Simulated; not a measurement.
**Honeycomb SnS bilayer (AA') in a perpendicular field**

Wanted: the out-of-plane response of the honeycomb SnS bilayer (AA'). A positive field points along +c.

Calculated with an electronic-structure code; plane-wave DFT, PBEsol-D3(BJ), built-in PAW (set soft_1); PAW set soft_1, in the first sound run; inputs show where later runs differ.

## 1. The starting structure

The cell holds 4 atoms: 2 S and 2 Sn. Its edges and angles: a = 3.750 Å, b = 3.750 Å, c = 42.820 Å, α = 90.0°, β = 90.0°, γ = 120.0°. Regions: layer 1: honeycomb SnS, 2 atoms (1 S and 1 Sn); layer 2: honeycomb SnS, 2 atoms (1 S and 1 Sn). Vacuum lies along c.

## 2. Relaxing the slab

The starting cell is a guess, so the in-plane lattice and the atoms are relaxed first, with the slab cut off from its images along the normal.

input.yaml reads:

```yaml
crystal:
  lattice:
    - [3.75, 0.0, 0.0]
    - [-1.875, 3.2475952642, 0.0]
    - [0.0, 0.0, 42.8200000001]
  atoms:
    - { symbol: S, position: [0.6666666667, 0.3333333333, 0.4308734236] }
    - { symbol: Sn, position: [0.3333333333, 0.6666666667, 0.4649696404] }
    - { symbol: S, position: [0.3333333333, 0.6666666667, 0.5350303596] }
    - { symbol: Sn, position: [0.6666666667, 0.3333333333, 0.5691265764] }
  periodic: [true, true, false]
kpoints:
  mp_grid: { grid: [12, 12, 1] }
hamiltonian:
  xc: pbesol
  dispersion: d3bj
  pseudopotentials: { kind: paw, paw: { folder: soft_1 }, xc_functional: pbe }
scf:
  occupations: { method: fermi_dirac, width: 0.05 }
  convergence: { dr2_threshold: 1.0e-09 }
relax:
  f_tol: 0.004
  max_steps: 90
  cell: {}
output:
  write_potential: true
  write_density: true
  volumetric_format: npy
```

On the command line:

```
dft run input.yaml --threads 4 --pin off --max-ram 6144MiB --backend cpu --events-out ev --progress --plain --runs-dir out
```

Numbers of over 12 decimals in the logs are rounded to 6 here.

Output:

```text
Warning: relax.cell: scf.convergence.dr2_threshold = 1e-9 eV is looser than the 1.57824297309e-10 eV advised for a relaxation that steers and ends on the stress (1e-10 eV for each atom of the cell: 4, times the square of relax.cell.stress_2d_tol = 0.05 N/m over 15.9 Å (the atoms' height at the walk's start and 5 Å past either face), 3.141e-2 GPa, over a crystal's default 0.05). What an SCF threshold leaves in a stress goes as its square root, and in the free energy as the threshold itself, and one threshold admits the most on a small cell: [figures from the program's tests cut] Set scf.convergence.dr2_threshold to 1.57824297309e-10 eV or tighter. [rest of the remark cut]
Engine: dft, aarch64-unknown-linux-gnu
Pseudopotentials: kind: paw
Pseudopotential: S, paw, valence charge 6, recommended cutoff 420 eV (normal), soft_1/S.paw
Pseudopotential: Sn, paw, valence charge 14, recommended cutoff 420 eV (normal), soft_1/Sn.paw
Functional definition: PBEsol
  exchange = pbesol_x
  correlation = pbesol_c
Crystal: 4 atoms, lattice volume = 521.483 Å³
Basis set: ecut = 420 eV, 10235 PW (Γ), exchange–correlation on 54×54×576 points (8 copies of the dense FFT grid, shifted against one another)
Bands: 24, of which v1, the nominal top of the filled ones, is band 20 counted from 1 (19 counted from 0)
Symmetry: 6 space group operations
Space group: P3m1 (ITA 156), of the structure as read, at distance tolerance 8.0e-5 Å
k-points: 19 of 144 (time reversal used)
Non-local potential: S, projectors of the file, l = 0: 2, l = 1: 2, l = 2: 1
Non-local potential: Sn, projectors of the file, l = 0: 2, l = 1: 2, l = 2: 2, l = 3: 1
PAW form: soft (Blöchl's): semilocal exchange-correlation on the pseudo side does not see the compensation charge
PAW frozen core: S, regenerated for the run's functional, and the local potential with it (the file was generated under x = pbe(κ = 0.804, μ = 0.219515), c = pbe(β = 0.066725))
PAW frozen core: Sn, regenerated for the run's functional, and the local potential with it (the file was generated under x = pbe(κ = 0.804, μ = 0.219515), c = pbe(β = 0.066725))
PAW one-centre angular grid: S, 110 points (default); XC on 64 Gauss nodes
PAW one-centre angular grid: Sn, 590 points (default); XC on 64 Gauss nodes
Initial density: superposition of atomic densities (neutral atoms: chi_scale 0, normalization atom)
Initial wavefunctions: pseudopotential atomic-orbital guess
Functional: x = pbesol(κ = 0.804, μ = 0.123457), c = pbesol(β = 0.046)
SCF iter   1: F=—  HF=-13671.983132 eV  |F-HF|=—  |Δ(HF+E_count)|=         —  Δρ=1.52e-2  dr2=4.82e0  ethr=3.10e-3  ⟨swp⟩=16.6  Hψ=3792  notcnv=0
preconditioner: auto → Resta (q_TF=auto, 1.778 Å⁻¹)  ε∞=1.4  [insulator: Δε(μ)=1.372 eV  Ē_g=15.827 eV  σ=0.050 eV  W_gap=1.00  n_scr=24 (ndim 8)  ℏωp=10.3 eV  f_vac=0.757  D(μ)=0.00/eV (n_scr^D=0)  ε∞_Penn≈1.4  vacuum switching on, ρ_ref=1.8e-2 e/Å³]
SCF iter   2: F=—  HF=-13678.185121 eV  |F-HF|=—  |Δ(HF+E_count)|=    6.20e0  Δρ=3.67e-2  dr2=2.77e2  ethr=3.10e-3  ⟨swp⟩=7.9  Hψ=1581  notcnv=0  defer=2  recentre
preconditioner: auto → LDOS  [metal: Δε(μ)=0.009 eV  Ē_g=5.993 eV  σ=0.050 eV  W_gap=0.05  n_scr=24 (ndim 8)  ℏωp=6.9 eV  f_vac=0.761  D(μ)=5.57/eV (n_scr^D=18)  β→1.0]
SCF iter   3: F=—  HF=-13671.718879 eV  |F-HF|=—  |Δ(HF+E_count)|=    6.47e0  Δρ=1.23e-2  dr2=3.36e0  ethr=3.10e-3  ⟨swp⟩=6.7  Hψ=1536  notcnv=0
SCF iter   4: F=—  HF=-13671.375695 eV  |F-HF|=—  |Δ(HF+E_count)|=   3.43e-1  Δρ=7.92e-3  dr2=1.00e0  ethr=3.10e-3  ⟨swp⟩=3.5  Hψ=739  notcnv=0
SCF iter   5: F=—  HF=-13671.211421 eV  |F-HF|=—  |Δ(HF+E_count)|=   1.64e-1  Δρ=1.34e-3  dr2=4.09e-2  ethr=2.51e-3  ⟨swp⟩=4.2  Hψ=895  notcnv=0
SCF iter   6: F=—  HF=-13671.211645 eV  |F-HF|=—  |Δ(HF+E_count)|=   2.24e-4  Δρ=5.75e-4  dr2=3.23e-2  ethr=1.02e-4  ⟨swp⟩=3.1  Hψ=999  notcnv=0
SCF iter   7: F=—  HF=-13671.210596 eV  |F-HF|=—  |Δ(HF+E_count)|=   1.05e-3  Δρ=3.47e-4  dr2=1.62e-2  ethr=8.07e-5  ⟨swp⟩=1.2  Hψ=470  notcnv=0
SCF iter   8: F=—  HF=-13671.210027 eV  |F-HF|=—  |Δ(HF+E_count)|=   5.69e-4  Δρ=2.27e-4  dr2=9.24e-3  ethr=4.06e-5  ⟨swp⟩=1.3  Hψ=501  notcnv=0
SCF iter   9: F=—  HF=-13671.209532 eV  |F-HF|=—  |Δ(HF+E_count)|=   4.94e-4  Δρ=1.44e-4  dr2=3.68e-3  ethr=2.31e-5  ⟨swp⟩=1.7  Hψ=541  notcnv=0
SCF iter  10: F=—  HF=-13671.209252 eV  |F-HF|=—  |Δ(HF+E_count)|=   2.80e-4  Δρ=3.08e-5  dr2=2.79e-5  ethr=9.21e-6  ⟨swp⟩=2.2  Hψ=560  notcnv=0
SCF iter  11: F=—  HF=-13671.209286 eV  |F-HF|=—  |Δ(HF+E_count)|=   3.37e-5  Δρ=2.04e-5  dr2=3.94e-6  ethr=6.97e-8  ⟨swp⟩=3.7  Hψ=1020  notcnv=0
SCF iter  12: F=—  HF=-13671.209345 eV  |F-HF|=—  |Δ(HF+E_count)|=   5.90e-5  Δρ=4.15e-6  dr2=2.44e-7  ethr=9.86e-9  ⟨swp⟩=3.1  Hψ=792  notcnv=0
SCF iter  13: F=—  HF=-13671.209345 eV  |F-HF|=—  |Δ(HF+E_count)|=   7.58e-9  Δρ=1.75e-6  dr2=3.40e-8  ethr=6.10e-10  ⟨swp⟩=3.7  Hψ=1056  notcnv=0
SCF iter  14: F=—  HF=-13671.209345 eV  |F-HF|=—  |Δ(HF+E_count)|=   4.13e-9  Δρ=3.35e-7  dr2=1.43e-9  ethr=8.49e-11  ⟨swp⟩=3.3  Hψ=879  notcnv=0
SCF iter  15: F=-13671.209345 eV  HF=-13671.209345 eV  |F-HF|=8.73e-11  |Δ(HF+E_count)|=   1.47e-9  Δρ=1.88e-7  dr2=6.72e-10  ethr=2.50e-12  ⟨swp⟩=13.0  Hψ=3930  notcnv=0
SCF 1 converged in 15 iterations: F = -13671.209345 eV  dr2 = 6.72e-10
  greatest PAW one-centre occupation: 0.992 electrons in one spin orbital (limit 2), on the Sn atom at site 3 (counted from 0), in its partial waves of l = 2
relax step   1: F+E_penalty+E_count = -13671.20934467 eV  Δ(F+E_penalty+E_count) = +0.000e0 eV  max|allowed force component| = 8.408e-1 eV/Å  Δτ_max = 0.0000 Å  P = -1.946 N/m  Ω = 521.483 Å³  fix = [c, alpha, beta]  reactions: c -0.000 N/m  (15 SCF iters, accepted)
Crystal: 4 atoms, lattice volume = 515.821 Å³
Basis set: ecut = 420 eV, 10151 PW (Γ), exchange–correlation on 54×54×576 points (8 copies of the dense FFT grid, shifted against one another)
Initial density: handed on by an earlier stage of this run
Initial wavefunctions: those handed on with the density
iter 1 solved again at ethr=2.24e-4 eV; its pass at ethr=3.10e-3 eV (dr2=8.95e-2 eV) is discarded
SCF iter   1: F=—  HF=-13671.354166 eV  |F-HF|=—  |Δ(HF+E_count)|=         —  Δρ=3.71e-3  dr2=9.02e-2  ethr=2.24e-4  ⟨swp⟩=2.5  Hψ=4314  notcnv=0  defer=1
preconditioner: auto → Resta (q_TF=auto, 1.782 Å⁻¹)  ε∞=1.8  [insulator: Δε(μ)=0.981 eV  Ē_g=8.103 eV  σ=0.050 eV  W_gap=1.00  n_scr=24 (ndim 8)  ℏωp=7.3 eV  f_vac=0.755  D(μ)=0.00/eV (n_scr^D=0)  ε∞_Penn≈1.8  vacuum switching on, ρ_ref=4.8e-3 e/Å³]
[...]
SCF 3 converged in 13 iterations: F = -13671.397582 eV  dr2 = 2.00e-10
relax step   3: F+E_penalty+E_count = -13671.39758199 eV  Δ(F+E_penalty+E_count) = -6.153e-2 eV  max|allowed force component| = 1.556e-1 eV/Å  Δτ_max = 0.1344 Å  P = -1.395 N/m  Ω = 507.015 Å³  energy of the carried Pulay correction = +2.845e-4 eV  fix = [c, alpha, beta]  reactions: c -0.000 N/m  (13 SCF iters, accepted)
[...]
relax step   4: F+E_penalty+E_count = -13671.41978779 eV  Δ(F+E_penalty+E_count) = -2.221e-2 eV  max|allowed force component| = 1.240e-1 eV/Å  Δτ_max = 0.1045 Å  P = -0.848 N/m  Ω = 495.158 Å³  energy of the carried Pulay correction = +5.237e-4 eV  fix = [c, alpha, beta]  reactions: c -0.000 N/m  (10 SCF iters, accepted)
[...]
relax step   5: F+E_penalty+E_count = -13671.42326409 eV  Δ(F+E_penalty+E_count) = -3.476e-3 eV  max|allowed force component| = 1.052e-1 eV/Å  Δτ_max = 0.0263 Å  P = -0.351 N/m  Ω = 489.883 Å³  energy of the carried Pulay correction = +6.320e-4 eV  fix = [c, alpha, beta]  reactions: c -0.000 N/m  (10 SCF iters, accepted)
[...]
relax step   6: F+E_penalty+E_count = -13671.42470455 eV  Δ(F+E_penalty+E_count) = -1.440e-3 eV  max|allowed force component| = 5.282e-3 eV/Å  Δτ_max = 0.0217 Å  P = -0.038 N/m  Ω = 487.814 Å³  energy of the carried Pulay correction = +6.747e-4 eV  fix = [c, alpha, beta]  reactions: c -0.000 N/m  (9 SCF iters, accepted)
[...]
relax step   7: F+E_penalty+E_count = -13671.42477549 eV  Δ(F+E_penalty+E_count) = -7.093e-5 eV  max|allowed force component| = 1.183e-3 eV/Å  Δτ_max = 0.0065 Å  P = -0.003 N/m  Ω = 487.410 Å³  energy of the carried Pulay correction = +6.831e-4 eV  fix = [c, alpha, beta]  reactions: c -0.000 N/m  (9 SCF iters, accepted)
Basis set: ecut = 420 eV, 9359 PW (Γ), exchange–correlation on 50×50×576 points (8 copies of the dense FFT grid, shifted against one another)
Initial wavefunctions: pseudopotential atomic-orbital guess (no wavefunctions were taken with the density)
iter 1 solved again at ethr=1.17e-6 eV; its pass at ethr=3.10e-3 eV (dr2=4.69e-4 eV) is discarded
SCF iter   1: F=—  HF=-13671.424119 eV  |F-HF|=—  |Δ(HF+E_count)|=         —  Δρ=3.11e-5  dr2=1.69e-6  ethr=1.17e-6  ⟨swp⟩=5.2  Hψ=5473  notcnv=0
eigensolver tolerance schedule: the retry pair's looser diagonalisation over-reported the residual by 276.37 of it (diagonalisation noise at 0.12 of the residual, at the tolerance the schedule requests for it); recorded, not acted on — ethr = c·dr2/N_el stays at c = 1.0e-1
preconditioner: auto → Resta (q_TF=auto, 1.799 Å⁻¹)  ε∞=1.8  [insulator: Δε(μ)=1.263 eV  Ē_g=8.186 eV  σ=0.050 eV  W_gap=1.00  n_scr=24 (ndim 8)  ℏωp=7.5 eV  f_vac=0.746  D(μ)=0.00/eV (n_scr^D=0)  ε∞_Penn≈1.8  vacuum switching on, ρ_ref=4.9e-3 e/Å³]
SCF iter   2: F=—  HF=-13671.424187 eV  |F-HF|=—  |Δ(HF+E_count)|=   6.74e-5  Δρ=1.29e-5  dr2=3.56e-7  ethr=4.22e-9  ⟨swp⟩=4.0  Hψ=1326  notcnv=0
SCF iter   3: F=—  HF=-13671.424187 eV  |F-HF|=—  |Δ(HF+E_count)|=   2.45e-7  Δρ=7.18e-6  dr2=7.74e-7  ethr=8.89e-10  ⟨swp⟩=3.7  Hψ=987  notcnv=0
SCF iter   4: F=—  HF=-13671.424187 eV  |F-HF|=—  |Δ(HF+E_count)|=   4.29e-8  Δρ=3.08e-6  dr2=4.76e-8  ethr=8.89e-10  ⟨swp⟩=2.5  Hψ=585  notcnv=0
SCF iter   5: F=—  HF=-13671.424187 eV  |F-HF|=—  |Δ(HF+E_count)|=   9.31e-9  Δρ=8.88e-7  dr2=1.11e-9  ethr=1.19e-10  ⟨swp⟩=3.2  Hψ=765  notcnv=0
SCF iter   6: F=-13671.424187 eV  HF=-13671.424187 eV  |F-HF|=3.42e-10  |Δ(HF+E_count)|=   1.24e-9  Δρ=1.73e-7  dr2=4.41e-10  ethr=2.50e-12  ⟨swp⟩=17.9  Hψ=4540  notcnv=0
SCF 8 converged in 6 iterations: F = -13671.424187 eV  dr2 = 4.41e-10
relax step   8: F+E_penalty+E_count = -13671.42418697 eV  Δ(F+E_penalty+E_count) = +5.885e-4 eV  max|allowed force component| = 1.458e-3 eV/Å  Δτ_max = 0.0000 Å  P = -0.007 N/m  Ω = 487.410 Å³  fix = [c, alpha, beta]  reactions: c -0.000 N/m  stress off target by 6.58e-3 N/m on what of the cell is left free  SCF on the basis re-selected at this cell (its energy is not comparable with the rows above)  (6 SCF iters)
basis re-selected at this cell: Δ(F+E_penalty+E_count) = +5.885e-4 eV, ΔP = -0.004 N/m vs the last step (what re-selecting the basis moved, of the pressure what is left beyond the Pulay correction that the steps carried, after the strain that the cell walked since its last selection, with what the two solves' SCF thresholds leave and, on support functions, any second-order correction that the steps lacked; it is no measure of the basis error at this ecutwfc). The dense FFT grid was sized anew with the basis: this SCF ran on 25×25×288 points, the steps before it on 27×27×288, so part of this shift can come from that change (see relax.cell in the input reference). [rest of the remark cut]
WARN: The output density's exchange-correlation potential varies sharply where the density is thin. Do not read a vacuum level from v_tot or v_xc, or from such a field of the output density. On a cell that repeats whose density bears no net charge and no dipole along the vacuum's axis use v_es (v_loc + v_h of the components); under efield.dipole_correction with no amplitude use v_es + v_field, which holds any externa [...]
SCF converged after 6 iterations
Free energy (F): -13671.424187 eV
Harris-Foulkes:  -13671.424187 eV  (|F-HF|=3.42e-10)
Internal energy: -13671.424186 eV  (E = F + TS)
E sigma→0 (E₀):  -13671.424187 eV
Entropy (-TS):   -0.000001 eV (-0.000 meV/atom)
Fermi energy:    -4.952696 eV
--- Per-component energies (eV) ---
  E_band       = -738.549739
  E_kinetic    = 544.747719
  E_local      = -99681.306791  (includes V_loc(G=0)·N_el)
  E_nonlocal   = 364.299759
  E_hartree    = 49511.172537
  E_xc         = -424.197701
  E_vxc        = -324.043847  (∫ρ·V_xc dr)
  E_paw        = -9775.194931  (= ΣΔE_a)
  E_vpaw       = -664.589121  (= ΣTr[D̂ρ^β])
  E_aug_tail   = 0.000581  (compensation charges beyond the density's cutoff)
  E_ewald      = 45789.131758
  E_disp       = -0.770696  (pairwise vdW)
  E_core_change = 0.693578  (= ΣΔE_core)
  E_smearing   = -0.000001  (= −TS)
  E_closure    = -0.000000  (closes the sum)
  Σ components = -13671.424187   (vs F -13671.424187, Δ=0.00e0)
--- Forces (eV/Å), atoms counted from 1 ---
  atom   1  S     -0.00000000    -0.00000000    -0.00002269
  atom   2  Sn     0.00000000     0.00000000     0.00145811
  atom   3  S      0.00000000     0.00000000    -0.00140636
  atom   4  Sn    -0.00000000    -0.00000000    -0.00002771
  max |Σ_I F_I| component: 1.35e-6 eV/Å
--- 2D stress c σ (N/m, compression-positive) ---
       -0.006584      -0.000000      -0.000000
       -0.000000      -0.006584      -0.000000
       -0.000000      -0.000000      -0.000000
  P = ½ c Tr σ = -0.0066 N/m
--- Band table (eV; the first three rows and the last of 19) ---
  k-point 0: bands = [... 16 lower, -6.8538, -6.0717, -6.0717, -5.9226, -3.4586, -2.3884, -1.1421, -0.6588]
  k-point 1: bands = [... 16 lower, -6.9513, -6.5676, -6.1697, -5.8303, -3.1065, -2.0633, -1.1191, -0.9711]
  k-point 2: bands = [... 16 lower, -7.1986, -7.0650, -6.4184, -5.7188, -2.8067, -1.9786, -1.6734, -0.7776]
  k-point 18: bands = [... 16 lower, -8.7936, -7.8961, -6.9259, -6.0824, -4.3583, -3.4524, -2.4380, -1.7843]
  the weakly bound empty levels are not read free of the cell's end (no_gap_told)
--- Relaxed structure (7 steps of the walk, 7 accepted, 1 SCFs on fresh bases) ---
  F+E_penalty+E_count = -13671.42418697 eV   max|allowed force component| = 1.458e-3 eV/Å   (the final SCF, on the basis selected at the relaxed cell)
  cell:  # Å, volume = 487.4097 Å³
    - [3.625421, 0, 0]
    - [-1.812710, 3.139707, 0]
    - [0, 0, 42.8200000001]
  atoms:
    - { symbol: S, position: [0.666667, 0.333333, 0.422713] }
    - { symbol: Sn, position: [0.333333, 0.666667, 0.457437] }
    - { symbol: S, position: [0.333333, 0.666667, 0.542500] }
    - { symbol: Sn, position: [0.666667, 0.333333, 0.577350] }
```

The job ended after 46 s (4 threads of Arm Neoverse V2, shared host; peak memory 0.8 GiB; 3 min of CPU time).

The steps of the relaxation:

| step | energy less that of the first step (eV) | largest force component (eV/Å) | volume (Å³) |
| --- | --- | --- | --- |
| 1 | 0.0000 | 0.8408 | 521.48 |
| 2 | -0.1267 | 0.6661 | 515.82 |
| 3 | -0.1882 | 0.1556 | 507.02 |
| 4 | -0.2104 | 0.1240 | 495.16 |
| 5 | -0.2139 | 0.1052 | 489.88 |
| 6 | -0.2154 | 0.0053 | 487.81 |
| 7 | -0.2154 | 0.0012 | 487.41 |
| 8* | -0.2148 | 0.0015 | 487.41 |

Relaxation steps marked * repeat the geometry before them on a plane-wave basis chosen anew for their cell, so energy and pressure can jump there.

The run keeps the 6 symmetry operations that it works with, so distortions that break them were not tested.

| cell as run | before | after | change |
| --- | --- | --- | --- |
| a (Å) | 3.750 | 3.625 | -3.3 % |
| b (Å) | 3.750 | 3.625 | -3.3 % |

The atoms that moved most (Å, along periodic axes as changes of fractional coordinates times the final cell, across vacuum about the mean position):

| atom | dx | dy | dz | length |
| --- | --- | --- | --- | --- |
| Sn4 | 0.000 | 0.000 | 0.352 | 0.352 |
| S1 | 0.000 | 0.000 | -0.349 | 0.349 |
| Sn2 | 0.000 | 0.000 | -0.323 | 0.323 |
| S3 | 0.000 | 0.000 | 0.320 | 0.320 |

Final coordinates:

```xyz
4
Lattice="3.6254 0.0000 0.0000 -1.8127 3.1397 0.0000 0.0000 0.0000 42.8200" Properties=species:S:1:pos:R:3
S     1.8127    1.0466   18.1006
Sn    0.0000    2.0931   19.5874
S     0.0000    2.0931   23.2299
Sn    1.8127    1.0466   24.7221
```

The lattice constant a goes from 3.750 to 3.625 Å.

(Continued in part 2 of 4.)

[Logs are printed without paths, hosts, clocks, repeated set-up lines and the standing remarks that a program may print on its own settings, such as how far it seeks lower states.]

[Hosts, paths, dates, database ids (printed as entryN), source tags and the programs' standing remarks are cut or masked in the printed files.]

[Maps of the electrostatic potential energy from the program leave out the sawtooth potential of an applied field or a dipole correction, so their vacuum need not be flat; planar profiles and work functions include it.]
